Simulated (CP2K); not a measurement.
N-methylformamide has these distinct C atoms: C1 (bonded to N and 3 H) and C3 (bonded to N, O and H).

```xyz
9

C    -1.1224    0.0232    0.0278
N     0.2258   -0.3940   -0.3352
C     1.3394    0.2253    0.1529
O     1.3293    1.2020    0.9025
H    -1.1343    1.1130    0.1422
H    -1.4475   -0.4234    0.9800
H    -1.8236   -0.2689   -0.7623
H     0.3551   -1.2313   -0.8934
H     2.2782   -0.2458   -0.2145
```

Their partial C K spectra (CP2K XAS_TDP, all-electron GAPW, PBEh(45%), aug-cc-pVDZ, TDA, GW2X-corrected core level, no relativity) are given in random order, each times the number of alike atoms.

Gaussian full width 0.5 eV, oscillator strength per eV, alike atoms added, rows of zeros left out:

```csv
E (eV),curve 1,curve 2
289.25,0.000,0.001
289.50,0.000,0.021
289.75,0.000,0.099
290.00,0.000,0.120
290.25,0.000,0.037
290.50,0.000,0.003
290.75,0.005,0.000
291.00,0.017,0.000
291.25,0.016,0.000
291.50,0.013,0.000
291.75,0.025,0.000
292.00,0.031,0.000
292.25,0.048,0.000
292.50,0.061,0.000
292.75,0.042,0.001
293.00,0.013,0.010
293.25,0.008,0.024
293.50,0.013,0.015
293.75,0.032,0.002
294.00,0.055,0.002
294.25,0.044,0.006
294.50,0.038,0.008
294.75,0.047,0.007
295.00,0.031,0.006
295.25,0.020,0.004
295.50,0.015,0.002
295.75,0.010,0.004
296.00,0.008,0.013
296.25,0.005,0.022
296.50,0.003,0.012
296.75,0.002,0.005
297.00,0.000,0.009
297.25,0.000,0.007
297.50,0.002,0.004
297.75,0.004,0.013
298.00,0.007,0.026
298.25,0.011,0.018
298.50,0.008,0.016
298.75,0.004,0.013
299.00,0.004,0.010
299.25,0.005,0.016
299.50,0.011,0.042
299.75,0.015,0.044
300.00,0.010,0.020
300.25,0.013,0.013
```

**Question.** Which curve belongs to which atom?

Curve 1: C1 (bonded to N and 3 H), leading line at 291.10 eV (f = 0.010 an atom), ionisation energy 293.50 eV, term value 2.40 eV. Curve 2: C3 (bonded to N, O and H), leading line at 289.91 eV (f = 0.070 an atom), ionisation energy 295.65 eV, term value 5.74 eV. The leading line of an atom is its first one with 35 % of the strongest within 2.5 eV of its lowest line over the strength cut. A line lies at the core ionisation energy, which rises as an atom loses charge to its neighbours or to a π system, less the term value, which is large for a low π* or σ* orbital with weight on that atom.

Measured cost: 26 s on 2 threads of Arm Neoverse V1, shared host (CP2K, core-level spectrum, PBEh(45%), all-electron, C2H5NO, 9 atoms, basis aug-cc-pVDZ).

[Banner, clock and machine lines of the logs are left out without a mark of their own.]

[Logs are printed without paths, hosts, clocks, repeated set-up lines and the standing remarks that a program may print on its own settings, such as how far it seeks lower states.]

[Hosts, paths, dates, database ids (printed as entryN), source tags and the programs' standing remarks are cut or masked in the printed files.]
